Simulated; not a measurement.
# Magnetic state of 1 ML Ni on Ir(001), 3 substrate layers from several starts

Aim: find out whether 1 ML Ni on Ir(001), 3 substrate layers carries moments, and which collinear order costs least.

Main program and level: unnamed code; LDA; plane-wave spin-polarised DFT, collinear, PAW, self-consistent single point; PAW set soft_1.

### Step 1. The starting structure

The cell holds 4 atoms: 3 Ir and 1 Ni. Its edges and angles: a = 2.709 Å, b = 2.709 Å, c = 19.581 Å, α = 90.0°, β = 90.0°, γ = 90.0°. pseudomorphic film on a typed substrate lattice, hard-sphere layer spacings, unrelaxed, 14 A of vacuum. Vacuum lies along c.

### Step 2. Start 1: ferro +

A self-consistent run from these starting moments shows which magnetic state they lead to.

All moments start parallel, the simplest order.

Contents of input.yaml:

```yaml
crystal:
  lattice:
    - [2.709068, 0.0, 0.0]
    - [0.0, 2.709068, 0.0]
    - [0.0, 0.0, 19.581081]
  atoms:
    - { symbol: Ir, position: [0.0, 0.0, 0.357488] }
    - { symbol: Ir, position: [0.5, 0.5, 0.455317] }
    - { symbol: Ir, position: [0.0, 0.0, 0.553146] }
    - { symbol: Ni, position: [0.5, 0.5, 0.642512], spin: 1.0 }
magnetization:
  spin_polarized: true
kpoints:
  mp_grid: { grid: [16, 16, 1] }
hamiltonian:
  xc: lda
  pseudopotentials: { kind: paw, paw: { folder: soft_1 }, xc_functional: pbe }
scf:
  occupations: { method: fermi_dirac, width: 0.1 }
  lower_state_search: "off"
checkpoint:
  write: ground.run
  compress: false
  write_wavefunctions: false
  write_every: 100000
```

Started as:

```console
$ dft run input.yaml --threads 4 --pin off --max-ram 8192MiB --backend cpu --events-out ev --progress --plain --runs-dir out
```

Numbers of over 12 decimals in the logs are rounded to 6 here.

The log of the run:

```text
Engine: dft, aarch64-unknown-linux-gnu
Pseudopotentials: kind: paw
Pseudopotential: Ir, paw, valence charge 17, recommended cutoff 420 eV (normal), soft_1/Ir.paw
Pseudopotential: Ni, paw, valence charge 18, recommended cutoff 420 eV (normal), soft_1/Ni.paw
Functional definition: SPW92
  exchange = slater_x
  correlation = pw_c
Crystal: 4 atoms, lattice volume = 143.707 Å³
Basis set: ecut = 420 eV, 2869 PW (Γ)
Bands: 42, of which v1, the nominal top of the filled ones, is band 35 counted from 1 (34 counted from 0)
Symmetry: 8 space group operations
Space group: P4mm (ITA 99), of the structure as read, at distance tolerance 5.2e-5 Å
Magnetic group: BNS 99.163 (UNI 823), of the structure as read, at distance tolerance 5.2e-5 Å
k-points: 45 of 256
Non-local potential: Ir, projectors of the file, l = 0: 3, l = 1: 2, l = 2: 2, l = 3: 1
Non-local potential: Ni, projectors of the file, l = 0: 3, l = 1: 2, l = 2: 3, l = 3: 1
PAW form: soft (Blöchl's): semilocal exchange-correlation on the pseudo side does not see the compensation charge
PAW frozen core: Ir, regenerated for the run's functional, and the local potential with it (the file was generated under x = pbe(κ = 0.804, μ = 0.219515), c = pbe(β = 0.066725))
PAW frozen core: Ni, regenerated for the run's functional, and the local potential with it (the file was generated under x = pbe(κ = 0.804, μ = 0.219515), c = pbe(β = 0.066725))
PAW one-centre angular grid: Ir, 590 points (default); XC on 64 Gauss nodes
PAW one-centre angular grid: Ni, 590 points (default); XC on 64 Gauss nodes
Initial density: superposition of atomic densities (neutral atoms: chi_scale 0, normalization atom)
Starting moments: Σ|m| = 1 μB on 1 of 4 sites
Initial wavefunctions: pseudopotential atomic-orbital guess
Functional: x = slater, c = lda
SCF iter   1: F=—  HF=-40766.207882 eV  |F-HF|=—  |Δ(HF+E_count)|=         —  Δρ=9.09e-2 (↑2.99e-2 ↓9.09e-2)  dr2=5.33e1  dr2_m=1.50e0  M=0.115 μB ∫|m|=0.168 μB  β_m=0.30  ethr=3.10e-3  ⟨swp⟩=8.8  Hψ=18027  notcnv=0
preconditioner: auto → LDOS  [metal: Δε(μ)=0.016 eV  Ē_g=6.723 eV  σ=0.100 eV  W_gap=0.04  n_scr=34 (ndim 8)  ℏωp=18.8 eV  f_vac=0.540  D(μ)=4.09/eV (n_scr^D=14)]
spin=Collinear: LDOS preconditioning applied to the charge; magnetization (m = ρ↑ − ρ↓) channel mixes plain (no charge-response kernel on spin).
SCF iter   2: F=—  HF=-40764.322329 eV  |F-HF|=—  |Δ(HF+E_count)|=    1.89e0  Δρ=1.91e-2 (↑1.24e-2 ↓1.91e-2)  dr2=5.86e0  dr2_m=1.56e-1  M=0.484 μB ∫|m|=0.522 μB  β_m=0.30  ethr=3.10e-3  ⟨swp⟩=3.3  Hψ=8285  notcnv=0  defer=32
SCF iter   3: F=—  HF=-40764.036134 eV  |F-HF|=—  |Δ(HF+E_count)|=   2.86e-1  Δρ=7.01e-3 (↑7.01e-3 ↓5.98e-3)  dr2=1.89e-1  dr2_m=2.19e-2  M=0.573 μB ∫|m|=0.612 μB  β_m=0.30  ethr=3.10e-3  ⟨swp⟩=2.1  Hψ=4895  notcnv=0  defer=31
SCF iter   4: F=—  HF=-40764.015865 eV  |F-HF|=—  |Δ(HF+E_count)|=   2.03e-2  Δρ=3.92e-3 (↑3.83e-3 ↓3.92e-3)  dr2=3.04e-2  dr2_m=1.19e-2  M=0.576 μB ∫|m|=0.613 μB  β_m=0.30  ethr=2.74e-4  ⟨swp⟩=2.1  Hψ=6227  notcnv=0  defer=31
SCF iter   5: F=—  HF=-40764.018037 eV  |F-HF|=—  |Δ(HF+E_count)|=   2.17e-3  Δρ=4.81e-3 (↑4.81e-3 ↓2.38e-3)  dr2=1.74e-1  dr2_m=2.95e-3  M=0.592 μB ∫|m|=0.634 μB  β_m=1.00  ethr=4.40e-5  ⟨swp⟩=2.5  Hψ=5961  notcnv=0  defer=31
SCF iter   6: F=—  HF=-40764.017678 eV  |F-HF|=—  |Δ(HF+E_count)|=   3.59e-4  Δρ=1.93e-3 (↑1.31e-3 ↓1.93e-3)  dr2=3.91e-3  dr2_m=3.16e-3  M=0.562 μB ∫|m|=0.608 μB  β_m=0.30  ethr=4.40e-5  ⟨swp⟩=1.5  Hψ=3890  notcnv=0  defer=31
SCF iter   7: F=—  HF=-40764.017542 eV  |F-HF|=—  |Δ(HF+E_count)|=   1.36e-4  Δρ=1.75e-3 (↑1.75e-3 ↓9.73e-4)  dr2=6.03e-3  dr2_m=2.34e-3  M=0.556 μB ∫|m|=0.603 μB  β_m=0.30  ethr=5.66e-6  ⟨swp⟩=2.0  Hψ=5651  notcnv=0  defer=31
Mixer restart at iter 7: flushing history
spin-set hold released at iteration 7 (site moments contracting): the magnetisation degrees of freedom join the quasi-Newton model from the next iteration; the mixer history was flushed
SCF iter   8: F=—  HF=-40764.017748 eV  |F-HF|=—  |Δ(HF+E_count)|=   2.06e-4  Δρ=1.64e-3 (↑1.64e-3 ↓1.33e-3)  dr2=1.36e-3  dr2_m=2.87e-3  M=0.544 μB ∫|m|=0.589 μB  β_m=0.64  ethr=5.66e-6  ⟨swp⟩=1.1  Hψ=3829  notcnv=0  defer=31
SCF iter   9: F=—  HF=-40764.018680 eV  |F-HF|=—  |Δ(HF+E_count)|=   9.33e-4  Δρ=1.99e-3 (↑1.30e-3 ↓1.99e-3)  dr2=1.80e-3  dr2_m=3.55e-3  M=0.504 μB ∫|m|=0.546 μB  β_m=0.48  ethr=1.97e-6  ⟨swp⟩=2.0  Hψ=4639  notcnv=0  defer=31
[...]
SCF iter  17: F=—  HF=-40764.021497 eV  |F-HF|=—  |Δ(HF+E_count)|=   1.95e-5  Δρ=1.62e-4 (↑1.62e-4 ↓9.63e-5)  dr2=1.78e-4  dr2_m=1.70e-6  M=0.044 μB ∫|m|=0.047 μB  β_m=0.69  ethr=3.44e-7  ⟨swp⟩=2.0  Hψ=4687  notcnv=0  defer=31
SCF iter  18: F=—  HF=-40764.021509 eV  |F-HF|=—  |Δ(HF+E_count)|=   1.18e-5  Δρ=1.17e-4 (↑1.17e-4 ↓9.76e-5)  dr2=1.28e-4  dr2_m=1.48e-7  M=0.006 μB ∫|m|=0.006 μB  β_m=0.61  ethr=2.58e-7  ⟨swp⟩=2.3  Hψ=5137  notcnv=0  defer=31
SCF iter  19: F=—  HF=-40764.021500 eV  |F-HF|=—  |Δ(HF+E_count)|=   9.27e-6  Δρ=2.89e-5 (↑2.89e-5 ↓2.02e-5)  dr2=4.85e-7  dr2_m=7.54e-7  M=-0.030 μB ∫|m|=0.032 μB  β_m=0.61  ethr=1.86e-7  ⟨swp⟩=2.8  Hψ=6396  notcnv=0  defer=32
SCF iter  20: F=—  HF=-40764.021504 eV  |F-HF|=—  |Δ(HF+E_count)|=   4.72e-6  Δρ=3.32e-5 (↑3.32e-5 ↓1.96e-5)  dr2=1.11e-5  dr2_m=6.96e-8  M=-0.005 μB ∫|m|=0.006 μB  β_m=0.61  ethr=7.02e-10  ⟨swp⟩=4.5  Hψ=10261  notcnv=0  defer=32
SCF iter  21: F=—  HF=-40764.021504 eV  |F-HF|=—  |Δ(HF+E_count)|=   8.49e-8  Δρ=1.77e-5 (↑1.77e-5 ↓1.29e-5)  dr2=2.93e-6  dr2_m=1.11e-8  M=-0.001 μB ∫|m|=0.001 μB  β_m=0.67  ethr=7.02e-10  ⟨swp⟩=3.0  Hψ=7179  notcnv=0  defer=32
iter 22 did not close the SCF: its close was put off for a magnetic moment that had not settled (scf_convergence_deferred on its scf_iter line)
SCF iter  22: F=-40764.021505 eV  HF=-40764.021505 eV  |F-HF|=2.18e-9  |Δ(HF+E_count)|=   2.24e-8  Δρ=9.90e-7 (↑7.38e-7 ↓9.90e-7)  dr2=6.59e-9  dr2_m=3.19e-10  M=0.000 μB ∫|m|=0.000 μB  β_m=0.63  ethr=1.45e-10  ⟨swp⟩=2.2  Hψ=10201  notcnv=0
iter 23 did not close the SCF: its close was put off for a magnetic moment that had not settled (scf_convergence_deferred on its scf_iter line)
SCF iter  23: F=-40764.021504 eV  HF=-40764.021505 eV  |F-HF|=1.39e-8  |Δ(HF+E_count)|=   3.94e-9  Δρ=1.28e-6 (↑1.28e-6 ↓9.93e-7)  dr2=1.46e-8  dr2_m=9.99e-11  M=0.000 μB ∫|m|=0.000 μB  β_m=0.63  ethr=9.55e-12  ⟨swp⟩=1.1  Hψ=10325  notcnv=0
SCF iter  24: F=-40764.021505 eV  HF=-40764.021505 eV  |F-HF|=4.44e-10  |Δ(HF+E_count)|=  3.57e-10  Δρ=2.74e-7 (↑2.74e-7 ↓2.03e-7)  dr2=8.45e-10  dr2_m=2.10e-11  M=0.000 μB ∫|m|=0.000 μB  ethr=9.55e-12  ⟨swp⟩=1.2  Hψ=9235  notcnv=0
WARN: the starting moments were not kept: the SCF closed with an absolute magnetisation of 8.0e-5 μB, where they sum to 1 μB in size (1 site). That is at most 0.1 of that sum. Measured as dr2_m measures the in/out step, that magnetisation stands 9.3e-9 eV from none, at or under the dr2_threshold of 1.0e-7 eV: it is no larger than a step whose dr2_m would equal this threshold. The system may hold no moment; this SCF s [...]
SCF 1 converged in 24 iterations: F = -40764.021505 eV  dr2 = 8.45e-10
  greatest PAW one-centre occupation: 1.001 electrons in one spin orbital (limit 2), on the Ni atom at site 3 (counted from 0), in its partial waves of l = 1
SCF converged after 24 iterations
Magnetization: 0.0001 μB (34.5000 up, 34.5000 down)
Absolute magnetization: 0.0001 μB (∫|ρ↑−ρ↓|, with the PAW one-centre terms)
Spin contamination: 0.0000 ħ² per cell (⟨S²⟩ above its minimum at these occupations)
Per-site moments (μB) at R_I (Å): [(4.873745305392145e-6, 1.117490), (3.5723566822682346e-7, 1.117490), (1.3193506901120393e-5, 1.070246), (5.761251368026546e-5, 1.070246)]
Free energy (F): -40764.021505 eV
Harris-Foulkes:  -40764.021505 eV  (|F-HF|=4.44e-10)
Internal energy: -40763.813763 eV  (E = F + TS)
E sigma→0 (E₀):  -40763.917634 eV
Entropy (-TS):   -0.207741 eV (-51.935 meV/atom)
Fermi energy:    5.395261 eV
--- Per-component energies (eV) ---
  E_band       = -1765.663178
  E_kinetic    = 1955.003686
  E_local      = -81051.662503  (includes V_loc(G=0)·N_el)
  E_nonlocal   = 481.757452
  E_hartree    = 39610.679907
  E_xc         = -794.191257
  E_vxc        = -908.459663  (∫ρ·V_xc dr)
  E_paw        = -28575.294889  (= ΣΔE_a)
  E_vpaw       = -1463.662107  (= ΣTr[D̂ρ^β])
  E_aug_tail   = 0.001865  (compensation charges beyond the density's cutoff)
  E_ewald      = 27608.222805
  E_core_change = 1.669171  (= ΣΔE_core)
  E_smearing   = -0.207741  (= −TS)
  E_closure    = -0.000000  (closes the sum)
  Σ components = -40764.021505   (vs F -40764.021505, Δ=0.00e0)
```

Run time: 33 s. Hardware: 4 threads of Arm Neoverse V1, shared host; peak memory 0.64 GiB; 2 min of CPU time.

In the SCF lines HF is the Harris–Foulkes energy and dr2 the Hartree energy of the density residual, in eV; the loop may stop once dr2 is under the threshold and the program's other checks hold. Hψ counts applications of the Hamiltonian.

Site moment by atom:

```
atom  site moment (μB)
 Ir1            0.0000
 Ir2            0.0000
 Ir3            0.0000
 Ni4            0.0001
```

The run ends non-magnetic by the rule used here (no moment over 0.15 μB; the largest is 0.000).

### Step 3. Run 2 (antiferro q=(1/2,1/2,0) +−)

Wavevectors q are in fractions of the reciprocal vectors of the first cell as typed.

Now an order with opposed moments, at the same cutoff and smearing.

This order needs a doubled cell of 8 atoms.

input.yaml, the sections that differ from step 2:

```yaml
crystal:
  lattice:
    - [5.418136, 0.0, 0.0]
    - [2.709068, 2.709068, 0.0]
    - [0.0, 0.0, 19.581081]
  atoms:
    - { symbol: Ir, position: [0.0, 0.0, 0.357488] }
    - { symbol: Ir, position: [0.5, 0.0, 0.357488] }
    - { symbol: Ir, position: [0.0, 0.5, 0.455317] }
    - { symbol: Ir, position: [0.5, 0.5, 0.455317] }
    - { symbol: Ir, position: [0.0, 0.0, 0.553146] }
    - { symbol: Ir, position: [0.5, 0.0, 0.553146] }
    - { symbol: Ni, position: [0.0, 0.5, 0.642512], spin: 1.0 }
    - { symbol: Ni, position: [0.5, 0.5, 0.642512], spin: -1.0 }
kpoints:
  mp_grid: { grid: [8, 16, 1] }
# magnetization, hamiltonian, scf, checkpoint: as in step 2
```

The log of the run:

```text
[...]
Crystal: 8 atoms, lattice volume = 287.413 Å³
Basis set: ecut = 420 eV, 5633 PW (Γ)
Bands: 84, of which v1, the nominal top of the filled ones, is band 69 counted from 1 (68 counted from 0)
[... 1 set-up line left out ...]
[...]
k-points: 25 of 128
[...]
Starting moments: Σ|m| = 2 μB on 2 of 8 sites
Starting magnetic order: antiferromagnet; a translation exchanges its spin sublattices: spin-degenerate at every k-point
[...]
SCF iter   1: F=—  HF=-81532.425653 eV  |F-HF|=—  |Δ(HF+E_count)|=         —  Δρ=6.76e-2 (↑6.76e-2 ↓6.76e-2)  dr2=1.07e2  dr2_m=2.97e0  M=0.000 μB ∫|m|=0.294 μB  β_m=0.30  ethr=3.10e-3  ⟨swp⟩=8.0  Hψ=9441  notcnv=0  defer=30
[...]
SCF iter  18: F=-81528.043009 eV  HF=-81528.043009 eV  |F-HF|=1.83e-9  |Δ(HF+E_count)|=   3.32e-9  Δρ=2.83e-7 (↑2.83e-7 ↓2.82e-7)  dr2=2.46e-9  dr2_m=5.71e-11  M=0.000 μB ∫|m|=0.000 μB  ethr=1.62e-11  ⟨swp⟩=1.4  Hψ=6066  notcnv=0
[...]
SCF 1 converged in 18 iterations: F = -81528.043009 eV  dr2 = 2.46e-9
[...]
SCF converged after 18 iterations
Magnetization: 0.0000 μB (69.0000 up, 69.0000 down)
Absolute magnetization: 0.0000 μB (∫|ρ↑−ρ↓|, with the PAW one-centre terms)
[...]
Per-site moments (μB) at R_I (Å): [(3.738840354642428e-19, 1.117490), (-3.7387018149849164e-19, 1.117490), (-4.4111715723364486e-7, 1.117490), (4.4111715723364486e-7, 1.117490), (4.9685832572821117e-17, 1.070246), (-4.9685877696725124e-17, 1.070246), (-4.733550404541336e-6, 1.070246), (4.733550404541336e-6, 1.070246)]
Free energy (F): -81528.043009 eV
[...]
Internal energy: -81527.627527 eV  (E = F + TS)
E sigma→0 (E₀):  -81527.835268 eV
Entropy (-TS):   -0.415482 eV (-51.935 meV/atom)
Fermi energy:    5.395278 eV
[...]
```

The job ended after 29 s (4 threads; peak memory 1.1 GiB).

The site moment vanishes on all atoms.

The run ends non-magnetic by the rule used here (no moment over 0.15 μB; the largest is 0.000).

### Step 4. Summary of results

| Property | Result |
| --- | --- |
| lowest state found | non-magnetic |
| starts that kept a moment | 0 of 2 |

None of the 2 starts keeps a moment, so these runs find no magnetism at this level; orders in larger cells may still exist. The runs' energies spread over under 0.001 meV an atom.

Caveats: Only free energies at a smearing of 0.1 eV are compared; with states at the Fermi level the differences shift at zero width. Only the starts of this study were tried, which is no proof of the ground state: further patterns and wavevectors are not in the ranking. The program's own search for lower states was off in the run that this rests on.

[Logs and program files are shortened in this print: banners, set-up blocks, solver, clock and traceback lines can be left out without a mark of their own.]

[Logs are printed without paths, hosts, clocks, repeated set-up lines and the standing remarks that a program may print on its own settings, such as how far it seeks lower states.]

[Hosts, paths, dates, database ids (printed as entryN), source tags and the programs' standing remarks are cut or masked in the printed files.]

[Where a cell is said to come from a database of computed structures, the database is the Materials Project.]
